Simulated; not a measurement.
# Dielectric response of Li2S (110) films, part 2 of 5

How well do thin antifluorite Li2S (110) films screen a perpendicular field?

Plane-wave DFT, PBE, built-in PAW (the session's first sound run).

So far, electron affinity, upper face (eV): step 2 (relaxing the slab, 12 atoms, units 4) 1.79.

### 3. Atoms held, 12 atoms, units 4, field 0.05 V/Å

A sawtooth potential applies the field, turning back in the middle of the vacuum. With the dipole correction the typed value is the field outside the slab. The induced dipole is small, so the SCF threshold is tight.

input.yaml

```yaml
crystal:
  lattice:
    - [4.04465079, 0.0, 0.0]
    - [0.0, 5.72, 0.0]
    - [0.0, 0.0, 24.0669761826]
  atoms:
    - { symbol: S, position: [0.5, 0.5, 0.377069751] }
    - { symbol: Li, position: [0.0, 0.7229570708, 0.3796633694] }
    - { symbol: Li, position: [0.0, 0.2770429292, 0.3796633694] }
    - { symbol: S, position: [0.0, 0.0, 0.4557444502] }
    - { symbol: Li, position: [0.5, 0.2513921011, 0.4583795216] }
    - { symbol: Li, position: [0.5, 0.7486078989, 0.4583795216] }
    - { symbol: S, position: [0.5, 0.5, 0.5442555536] }
    - { symbol: Li, position: [0.0, 0.7513920997, 0.5416204775] }
    - { symbol: Li, position: [0.0, 0.2486079003, 0.5416204775] }
    - { symbol: S, position: [0.0, 0.0, 0.6229302508] }
    - { symbol: Li, position: [0.5, 0.2229570731, 0.6203366288] }
    - { symbol: Li, position: [0.5, 0.7770429269, 0.6203366288] }
kpoints:
  mp_grid: { grid: [6, 6, 1] }
hamiltonian:
  xc: pbe
scf:
  occupations: { method: fixed }
  convergence: { dr2_threshold: 1.0e-10 }
efield:
  axis: 3
  dipole_correction: true
  ramp_position: 0.97
  ramp_width: 0.06
  amplitude: 0.05
output:
  write_potential: true
  write_density: true
  volumetric_format: npy
```

Started as:

```
$ dft run input.yaml --threads 4 --pin off --max-ram 12288MiB --backend cpu --events-out ev --progress --plain --runs-dir out
```

Numbers of over 12 decimals in the logs are rounded to 6 here.

The program printed:

```text
[...]
Crystal: 12 atoms, lattice volume = 556.799 Å³
Basis set: ecut = 420 eV, 10927 PW (Γ)
Bands: 36, of which v1, the nominal top of the filled ones, is band 24 counted from 1 (23 counted from 0)
Symmetry: 4 space group operations
k-points: 16 of 36
[...]
SCF iter   1: F=—  HF=-5263.820574 eV  |F-HF|=—  |Δ(HF+E_count)|=         —  Δρ=2.25e-2  dr2=9.25e0  ethr=3.10e-3  p=0.056 e·Å  D=1.83e-2 V/Å  ΔV_dip=-0.44 eV  dr2_dipole=3.82e-4  V_vac-E_F(+/−)=10.63/9.97 eV  ⟨swp⟩=5.8  Hψ=2478  notcnv=0  defer=156
[...]
SCF iter  12: F=-5260.574823 eV  HF=-5260.574823 eV  |F-HF|=1.27e-10  |Δ(HF+E_count)|=   2.25e-9  Δρ=1.46e-7  dr2=7.35e-11  ethr=1.00e-12  p=0.043 e·Å  D=1.39e-2 V/Å  ΔV_dip=-0.33 eV  dr2_dipole=3.63e-13  V_vac-E_F(+/−)=5.77/5.00 eV  ⟨swp⟩=25.3  Hψ=4446  notcnv=0
SCF 1 converged in 12 iterations: F = -5260.574823 eV  dr2 = 7.35e-11
[...]
SCF converged after 12 iterations
[...]
Free energy (F): -5260.574823 eV
[...]
Internal energy: -5260.574823 eV  (E = F + TS)
E sigma→0 (E₀):  -5260.574823 eV
Fermi energy:    -2.806767 eV
Dipole field:    D = 0.013874 V/Å  (p = 0.042692 e·Å, saw-weighted, corrected)
Work function:   not extracted (applied field tilts the vacuum); planar V_es + V_field profile in the machine report
[...]
--- Band table (eV; the first three rows and the last of 16) ---
  k-point 0: bands = [... 20 lower, -3.1755, -2.9996, -2.8242, -2.8068, 0.7875, 0.9931, 1.4614, 2.3374, ... 8 higher]
  k-point 1: bands = [... 20 lower, -3.0377, -2.9760, -2.9175, -2.9069, 0.9784, 1.0918, 1.5954, 2.4089, ... 8 higher]
  k-point 2: bands = [... 20 lower, -3.1825, -3.1208, -3.0264, -2.9134, 1.2775, 1.3933, 1.9780, 2.4884, ... 8 higher]
  k-point 15: bands = [... 20 lower, -3.3206, -3.2779, -3.0158, -2.9482, 2.4711, 2.5740, 2.6563, 2.7163, ... 8 higher]
```

The job ended after 12 s (4 threads of Arm Neoverse V1, shared host; peak memory 0.96 GiB).

Numbers from this step:

* gap on the k-mesh: 3.594 eV
* dipole along the normal: 0.04269 e·Å

The dipole is 0.0427 e·Å, and the gap on the mesh 3.594 eV.

### 4. Atoms held, 12 atoms, units 4, field -0.05 V/Å

input.yaml: that of step 3 with these lines changed.

```diff
@@ -30,3 +30,3 @@
   ramp_width: 0.06
-  amplitude: 0.05
+  amplitude: -0.05
 output:
```

The program printed:

```text
[...]
Crystal: 12 atoms, lattice volume = 556.799 Å³
Basis set: ecut = 420 eV, 10927 PW (Γ)
Bands: 36, of which v1, the nominal top of the filled ones, is band 24 counted from 1 (23 counted from 0)
Symmetry: 4 space group operations
k-points: 16 of 36
[...]
k-point 0: bands = [... 20 lower, -3.1755, -2.9996, -2.8242, -2.8068, 0.7875, 0.9931, 1.4614, 2.3374, ... 8 higher]
  k-point 1: bands = [... 20 lower, -3.0377, -2.9760, -2.9175, -2.9069, 0.9784, 1.0918, 1.5954, 2.4089, ... 8 higher]
  k-point 2: bands = [... 20 lower, -3.1825, -3.1208, -3.0264, -2.9134, 1.2775, 1.3933, 1.9780, 2.4884, ... 8 higher]
  k-point 15: bands = [... 20 lower, -3.3206, -3.2779, -3.0158, -2.9482, 2.4711, 2.5740, 2.6563, 2.7163, ... 8 higher]
[key lines of the parts left out:]
SCF converged after 12 iterations
Free energy (F): -5260.574823 eV
Fermi energy:    -2.806766 eV
Dipole field:    D = -0.013875 V/Å  (p = -0.042694 e·Å, saw-weighted, corrected)
```

The job ended after 12 s (4 threads; peak memory 0.96 GiB).

The dipole is -0.0427 e·Å, and the gap on the mesh 3.594 eV.

### 5. Response with the atoms held, 12 atoms, units 4

This step: plane-wave DFT, PBE, built-in PAW; response to a field along the normal, atoms held.

The two fields give this film's response with the atoms held: the electronic part.

This step gave:

* equivalent conductor thickness p/(ε₀AE): 6.678 Å
* distance between the outer atoms: 5.917 Å
* thickness: 8.089 Å

Local field over the applied field, running mean. From the potentials at -0.05 and 0.05 V/Å; running mean over 2.022 Å, taken twice. Local field over applied field against z:

| z (Å) | local field over applied field |
| --- | --- |
| 4.16 | 0.999 |
| 4.61 | 0.997 |
| 5.05 | 0.992 |
| 5.50 | 0.981 |
| 5.79 | 0.967 |
| 6.24 | 0.932 |
| 6.69 | 0.872 |
| 7.13 | 0.782 |
| 7.58 | 0.668 |
| 8.02 | 0.538 |
| 8.47 | 0.413 |
| 8.91 | 0.311 |
| 9.21 | 0.262 |
| 9.66 | 0.219 |
| 10.10 | 0.209 |
| 10.55 | 0.222 |
| 10.99 | 0.243 |
| 11.44 | 0.262 |
| 11.88 | 0.272 |
| 12.18 | 0.272 |
| 12.63 | 0.262 |
| 13.07 | 0.243 |
| 13.52 | 0.222 |
| 13.96 | 0.209 |
| 14.41 | 0.219 |
| 14.86 | 0.262 |
| 15.15 | 0.311 |
| 15.60 | 0.413 |
| 16.04 | 0.538 |
| 16.49 | 0.668 |
| 16.94 | 0.782 |
| 17.38 | 0.872 |
| 17.83 | 0.932 |
| 18.27 | 0.967 |
| 18.57 | 0.981 |
| 19.02 | 0.992 |
| 19.46 | 0.997 |
| 19.91 | 0.999 |

Electrons, planar mean, per unit field. Table of induced electron density by z:

z (Å), induced electron density (e/Å³ per V/Å) and a bar from the least value:
```
        5    0.00003 ###############
        6    0.00019 ################
        7    0.00103 #####################
        8    0.00271 ##############################
        9    0.00086 ####################
       10   -0.00048 ############
       11   -0.00022 ##############
       12    0.00000 ###############
       13    0.00021 ################
       14    0.00063 ##################
       15   -0.00085 ##########
       16   -0.00269 
       17   -0.00114 #########
       18   -0.00021 ##############
       19   -0.00003 ###############
```

By hand: between -0.05 and 0.05 V/Å the dipole changes by 0.08539 e·Å, a slope of 0.8539 e·Å²/V. A perfect conductor of thickness t has p = ε₀AEt, so t = 180.95 × 0.8539 / 23.135 = 6.68 Å (e/ε₀ = 180.95 V·Å, A in Å²).

The induced dipole is that of a conductor 6.68 Å thick.

### 6. Field on, atoms free, 12 atoms, field 0.05 V/Å

This step: plane-wave DFT, PBE, built-in PAW.

Now the atoms may follow the field. A weak field makes forces of meV/Å to tens of meV/Å, so the force tolerance is set well below the usual one.

input.yaml: that of step 4 with these lines changed.

```diff
@@ -30,3 +30,6 @@
   ramp_width: 0.06
-  amplitude: -0.05
+  amplitude: 0.05
+relax:
+  f_tol: 0.0006
+  max_steps: 70
 output:
```

The program printed:

```text
[...]
Crystal: 12 atoms, lattice volume = 556.799 Å³
Basis set: ecut = 420 eV, 10927 PW (Γ), exchange–correlation on 60×80×324 points (8 copies of the dense FFT grid, shifted against one another)
Bands: 36, of which v1, the nominal top of the filled ones, is band 24 counted from 1 (23 counted from 0)
Symmetry: 4 space group operations
k-points: 16 of 36
[...]
SCF iter   1: F=—  HF=-5263.820297 eV  |F-HF|=—  |Δ(HF+E_count)|=         —  Δρ=2.25e-2  dr2=9.25e0  ethr=3.10e-3  p=0.056 e·Å  D=1.83e-2 V/Å  ΔV_dip=-0.44 eV  dr2_dipole=3.82e-4  V_vac-E_F(+/−)=10.63/9.97 eV  ⟨swp⟩=5.8  Hψ=2478  notcnv=0  defer=156
[...]
SCF iter  12: F=-5260.574610 eV  HF=-5260.574610 eV  |F-HF|=2.90e-10  |Δ(HF+E_count)|=   2.26e-9  Δρ=1.46e-7  dr2=7.37e-11  ethr=1.00e-12  p=0.043 e·Å  D=1.39e-2 V/Å  ΔV_dip=-0.33 eV  dr2_dipole=3.72e-13  V_vac-E_F(+/−)=5.77/5.00 eV  ⟨swp⟩=5.0  Hψ=2622  notcnv=0
SCF 1 converged in 12 iterations: F = -5260.574610 eV  dr2 = 7.37e-11
[...]
relax step   1: F+E_penalty+E_count = -5260.57461046 eV  Δ(F+E_penalty+E_count) = +0.000e0 eV  max|allowed force component| = 2.453e-2 eV/Å  Δτ_max = 0.0000 Å  (12 SCF iters, accepted)
[...]
SCF iter   7: F=-5260.574810 eV  HF=-5260.574810 eV  |F-HF|=1.06e-10  |Δ(HF+E_count)|=  4.16e-10  Δρ=1.16e-7  dr2=5.47e-11  ethr=1.00e-12  p=0.050 e·Å  D=1.63e-2 V/Å  ΔV_dip=-0.39 eV  dr2_dipole=9.38e-13  V_vac-E_F(+/−)=5.74/5.03 eV  ⟨swp⟩=7.0  Hψ=2486  notcnv=0
SCF 2 converged in 7 iterations: F = -5260.574810 eV  dr2 = 5.47e-11
relax step   2: F+E_penalty+E_count = -5260.57480959 eV  Δ(F+E_penalty+E_count) = -1.991e-4 eV  max|allowed force component| = 4.041e-3 eV/Å  Δτ_max = 0.0037 Å  (7 SCF iters, accepted)
SCF iter   1: F=—  HF=-5260.574733 eV  |F-HF|=—  |Δ(HF+E_count)|=         —  Δρ=1.63e-5  dr2=7.66e-6  ethr=3.73e-7  p=0.050 e·Å  D=1.63e-2 V/Å  ΔV_dip=-0.39 eV  dr2_dipole=2.60e-6  V_vac-E_F(+/−)=5.74/5.03 eV  ⟨swp⟩=2.4  Hψ=1043  notcnv=0  defer=160
[...]
SCF iter   6: F=-5260.574816 eV  HF=-5260.574816 eV  |F-HF|=7.00e-11  |Δ(HF+E_count)|=  7.16e-10  Δρ=6.68e-8  dr2=3.71e-11  ethr=1.00e-12  p=0.051 e·Å  D=1.66e-2 V/Å  ΔV_dip=-0.40 eV  dr2_dipole=1.98e-12  V_vac-E_F(+/−)=5.74/5.03 eV  ⟨swp⟩=7.0  Hψ=2452  notcnv=0
SCF 3 converged in 6 iterations: F = -5260.574816 eV  dr2 = 3.71e-11
relax step   3: F+E_penalty+E_count = -5260.57481612 eV  Δ(F+E_penalty+E_count) = -6.528e-6 eV  max|allowed force component| = 1.577e-3 eV/Å  Δτ_max = 0.0008 Å  (6 SCF iters, accepted)
SCF iter   1: F=—  HF=-5260.574733 eV  |F-HF|=—  |Δ(HF+E_count)|=         —  Δρ=4.15e-6  dr2=2.68e-7  ethr=1.75e-8  p=0.051 e·Å  D=1.66e-2 V/Å  ΔV_dip=-0.40 eV  dr2_dipole=5.78e-8  V_vac-E_F(+/−)=5.74/5.03 eV  ⟨swp⟩=2.1  Hψ=1034  notcnv=0  defer=112
[...]
SCF iter   5: F=-5260.574818 eV  HF=-5260.574818 eV  |F-HF|=7.28e-11  |Δ(HF+E_count)|=  6.27e-10  Δρ=8.64e-8  dr2=4.63e-11  ethr=1.00e-12  p=0.051 e·Å  D=1.66e-2 V/Å  ΔV_dip=-0.40 eV  dr2_dipole=2.49e-13  V_vac-E_F(+/−)=5.74/5.03 eV  ⟨swp⟩=7.0  Hψ=2466  notcnv=0
SCF 4 converged in 5 iterations: F = -5260.574818 eV  dr2 = 4.63e-11
relax step   4: F+E_penalty+E_count = -5260.57481756 eV  Δ(F+E_penalty+E_count) = -1.437e-6 eV  max|allowed force component| = 3.182e-5 eV/Å  Δτ_max = 0.0003 Å  (5 SCF iters, accepted)
NSCF: frozen V_eff on 16 k-points
the band table was solved once a step of the walk had ended and its energy, with any forces and stress, was formed, with the checks that follow a solve (4433 applications of the Hamiltonian). They found nothing against the state; the energy, forces and stress were not computed again (output.eigenvalues in the input reference)
[...]
SCF converged after 5 iterations
[...]
Free energy (F): -5260.574818 eV
[...]
Internal energy: -5260.574818 eV  (E = F + TS)
E sigma→0 (E₀):  -5260.574818 eV
Fermi energy:    -2.809225 eV
Dipole field:    D = 0.016568 V/Å  (p = 0.050979 e·Å, saw-weighted, corrected)
Work function:   not extracted (applied field tilts the vacuum); planar V_es + V_field profile in the machine report
[...]
--- Forces (eV/Å), atoms counted from 1 ---
  atom   1  S      0.00000000     0.00000000    -0.00000664
  atom   2  Li     0.00000000    -0.00000028    -0.00001631
  atom   3  Li     0.00000000     0.00000028    -0.00001631
  atom   4  S      0.00000000     0.00000000     0.00002853
  atom   5  Li     0.00000000    -0.00003182    -0.00001250
  atom   6  Li     0.00000000     0.00003182    -0.00001250
  atom   7  S      0.00000000     0.00000000     0.00002710
  atom   8  Li     0.00000000    -0.00001425    -0.00000558
  atom   9  Li     0.00000000     0.00001425    -0.00000558
  atom  10  S      0.00000000     0.00000000     0.00001485
  atom  11  Li     0.00000000    -0.00001907     0.00000137
  atom  12  Li     0.00000000     0.00001907     0.00000137
  max |Σ_I F_I| component: 2.21e-6 eV/Å
--- Band table (eV; the first three rows and the last of 16) ---
  k-point 0: bands = [... 20 lower, -3.1774, -2.9978, -2.8258, -2.8092, 0.7955, 0.9876, 1.4605, 2.3495, ... 8 higher]
  k-point 1: bands = [... 20 lower, -3.0347, -2.9752, -2.9208, -2.9106, 0.9955, 1.0773, 1.5943, 2.4096, ... 8 higher]
  k-point 2: bands = [... 20 lower, -3.1724, -3.1319, -3.0297, -2.9148, 1.3008, 1.3720, 1.9781, 2.4889, ... 8 higher]
  k-point 15: bands = [... 20 lower, -3.3075, -3.2920, -2.9993, -2.9650, 2.4954, 2.5499, 2.6682, 2.7061, ... 8 higher]
--- Relaxed structure (4 steps of the walk, 4 accepted, 0 SCFs on fresh bases) ---
  F+E_penalty+E_count = -5260.57481756 eV   max|allowed force component| = 3.182e-5 eV/Å
  atoms:
    - { symbol: S, position: [0.5, 0.5, 0.376910] }
    - { symbol: Li, position: [0, 0.722929, 0.379757] }
    - { symbol: Li, position: [0, 0.277071, 0.379757] }
    - { symbol: S, position: [0, 0.0, 0.455656] }
    - { symbol: Li, position: [0.5, 0.251407, 0.458399] }
    - { symbol: Li, position: [0.5, 0.748593, 0.458399] }
    - { symbol: S, position: [0.5, 0.5, 0.544173] }
    - { symbol: Li, position: [0, 0.751351, 0.541645] }
    - { symbol: Li, position: [0, 0.248649, 0.541645] }
    - { symbol: S, position: [0, 0.0, 0.622779] }
    - { symbol: Li, position: [0.5, 0.222984, 0.620440] }
    - { symbol: Li, position: [0.5, 0.777016, 0.620440] }
```

Run time: 24 s. Hardware: 4 threads; peak memory 0.89 GiB; 93 s of CPU time.

No atom moved by 0.005 Å in the relaxation.

Numbers from this step:

| Quantity | Value |
| --- | --- |
| gap on the k-mesh | 3.605 eV |
| dipole along the normal | 0.05098 e·Å |

The relaxation took 4 steps and lowered the energy by 2.1e-4 eV; the largest force on the free atoms ends at 3.2e-5 eV/Å.

The dipole is 0.0510 e·Å, and the gap on the mesh 3.605 eV.

### 7. Field on, atoms free, 12 atoms, field -0.05 V/Å

The opposite sign, again from the field-free geometry; the difference of the two cancels what relaxes without a field.

input.yaml: that of step 6 with these lines changed.

```diff
@@ -30,3 +30,3 @@
   ramp_width: 0.06
-  amplitude: 0.05
+  amplitude: -0.05
 relax:
```

The program printed:

```text
[...]
Crystal: 12 atoms, lattice volume = 556.799 Å³
Basis set: ecut = 420 eV, 10927 PW (Γ), exchange–correlation on 60×80×324 points (8 copies of the dense FFT grid, shifted against one another)
Bands: 36, of which v1, the nominal top of the filled ones, is band 24 counted from 1 (23 counted from 0)
Symmetry: 4 space group operations
k-points: 16 of 36
[...]
- { symbol: S, position: [0, 0, 0.455827] }
    - { symbol: Li, position: [0.5, 0.251351, 0.458355] }
    - { symbol: Li, position: [0.5, 0.748649, 0.458355] }
    - { symbol: S, position: [0.5, 0.5, 0.544344] }
    - { symbol: Li, position: [0, 0.751407, 0.541601] }
    - { symbol: Li, position: [0, 0.248593, 0.541601] }
    - { symbol: S, position: [0, 0, 0.623090] }
    - { symbol: Li, position: [0.5, 0.222929, 0.620243] }
    - { symbol: Li, position: [0.5, 0.777071, 0.620243] }
[key lines of the parts left out:]
SCF converged after 5 iterations
Free energy (F): -5260.574818 eV
Fermi energy:    -2.809225 eV
Dipole field:    D = -0.016567 V/Å  (p = -0.050979 e·Å, saw-weighted, corrected)
```

Wall time 24 s (4 threads); peak memory 0.9 GiB; 92 s of CPU time.

No atom moved by 0.005 Å in the relaxation.

The relaxation took 4 steps and lowered the energy by 2.1e-4 eV; the largest force on the free atoms ends at 3.2e-5 eV/Å.

The dipole is -0.0510 e·Å, and the gap on the mesh 3.605 eV.

### 8. Response with the atoms relaxed, 12 atoms, units 4

This step: plane-wave DFT, PBE, built-in PAW; response to a field along the normal, atoms relaxed.

The two relaxed runs give the static response.

This step gave:

- equivalent conductor thickness p/(ε₀AE): 7.975 Å

Local field over the applied field, running mean. From the potentials at -0.05 and 0.05 V/Å; running mean over 2.022 Å, taken twice. Local field over applied field against z:

z (Å), local field over applied field and a bar:
```
      4.5      0.997 ##############################
      5.0      0.992 ##############################
      5.5      0.979 #############################
      6.0      0.943 ############################
      6.5      0.852 #########################
      7.0      0.740 ######################
      7.5      0.589 #################
      8.0      0.429 ############
      8.5      0.288 #######
      9.0      0.158 ###
      9.5      0.092 #
     10.0      0.065 
     10.5      0.090 #
     11.0      0.130 ##
     11.5      0.154 ###
     12.0      0.170 ###
     12.5      0.155 ###
     13.0      0.136 ##
     13.5      0.094 #
     14.0      0.066 
     14.5      0.087 #
     15.0      0.142 ###
     15.5      0.272 #######
     16.0      0.407 ###########
     16.5      0.567 ################
     17.0      0.722 #####################
     17.5      0.837 #########################
     18.0      0.935 ############################
     18.5      0.976 #############################
     19.0      0.991 ##############################
     19.5      0.997 ##############################
```

The induced dipole is that of a conductor 7.97 Å thick.

[end of part 2 of 5]

[Logs are printed without paths, hosts, clocks, repeated set-up lines and the standing remarks that a program may print on its own settings, such as how far it seeks lower states.]

[Hosts, paths, dates, database ids (printed as entryN), source tags and the programs' standing remarks are cut or masked in the printed files.]

[Maps of the electrostatic potential energy from the program leave out the sawtooth potential of an applied field or a dipole correction, so their vacuum need not be flat; planar profiles and work functions include it.]
